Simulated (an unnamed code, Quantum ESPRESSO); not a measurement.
# HfN (001), rock salt: a film clamped to its substrate

A thin film takes the in-plane lattice of its substrate and is free along the normal. How do the free axis and the stress follow the misfit? The strained cell has c along the film normal; unstrained it is a = 3.1803 Å, b = 3.1803 Å, c = 4.4976 Å, α = 90.00°, β = 90.00°, γ = 90.00°, with 4 atoms.

Calculated with Quantum ESPRESSO 7.5, PBEsol, GBRV 1.5 ultrasoft potentials, cutoff 680 eV, Fermi–Dirac smearing 0.05 eV, k-mesh 14×14×10, no spin polarisation, no spin-orbit coupling.

Relaxed positions at 0 %:

```csv
atom,x,y,z
Hf,0.0000,0.0000,0.0000
Hf,0.5000,0.5000,0.5000
N,0.0000,0.0000,0.5000
N,0.5000,0.5000,0.0000
```

| ε∥ (%) | a (Å) | c (Å) | ε⊥ (%) | σ (GPa, tension positive) |
| --- | --- | --- | --- | --- |
| −3 | 3.0849 | 4.5487 | 1.135 | −26.02 |
| −2 | 3.1167 | 4.5312 | 0.746 | −16.25 |
| −1 | 3.1485 | 4.5120 | 0.320 | −7.82 |
| 0 | 3.1803 | 4.4934 | −0.094 | −0.40 |
| 1 | 3.2121 | 4.4772 | −0.453 | 6.28 |
| 3 | 3.2757 | 4.4503 | −1.051 | 17.57 |

**Question.** A film of this kind shows the reflection with d = c/4 at 2θ = 87.307° (Cu Kα1, λ = 1.5406 Å). What are its in-plane strain and stress?

Least squares with y = y0 + y1 ε + y2 ε² (ε in %) gives ε⊥ = −0.080 + (−0.3695) ε + (0.0142) ε² and σ = −0.32 + (7.221) ε + (−0.429) ε² GPa. The linear terms put the ratio of free to applied strain at −0.370 and the biaxial modulus at 722 GPa. The rows at ±1 % alone give −0.387 and 705 GPa, so higher orders enter the wide fit.

Bragg's law gives c = 4λ/(2 sin θ) = 4.4636 Å, so ε⊥ = −0.756 %. Solving the quadratic for the root near zero gives ε∥ = 1.98 % and σ = 12.31 GPa. The run was made at +2 % and its stress is 12.31 GPa.

For a cubic crystal strained in (001), ε⊥/ε∥ = −R with R = 2C12/C11, the modulus is C11 + C12 − 2C12²/C11 = C11(1 + R/2 − R²/2), so C11 = 647 GPa and C12 = 119 GPa.

The negative ε² term means that the crystal stiffens in compression and softens in tension.

The same fit over all rows at other levels or in other programs gives the strain ratio = −0.366 with PBEsol (unnamed code).

Wall times in the study that this comes from, which may hold more runs than are used here (cell relaxation, PBEsol, HfN), on shared hosts:

| program | atoms | k-mesh | cutoff | hardware | runs | wall time |
| --- | --- | --- | --- | --- | --- | --- |
| unnamed code | 2 | 17×17×17 | 600 eV | 4 threads of Arm Neoverse V2 | 1 | 8 s |
| unnamed code | 4 | 14×14×10 | 600 eV | 4 threads of Arm Neoverse V2 | 7 | 23 to 31 s each |

[Logs are printed without paths, hosts, clocks, repeated set-up lines and the standing remarks that a program may print on its own settings, such as how far it seeks lower states.]
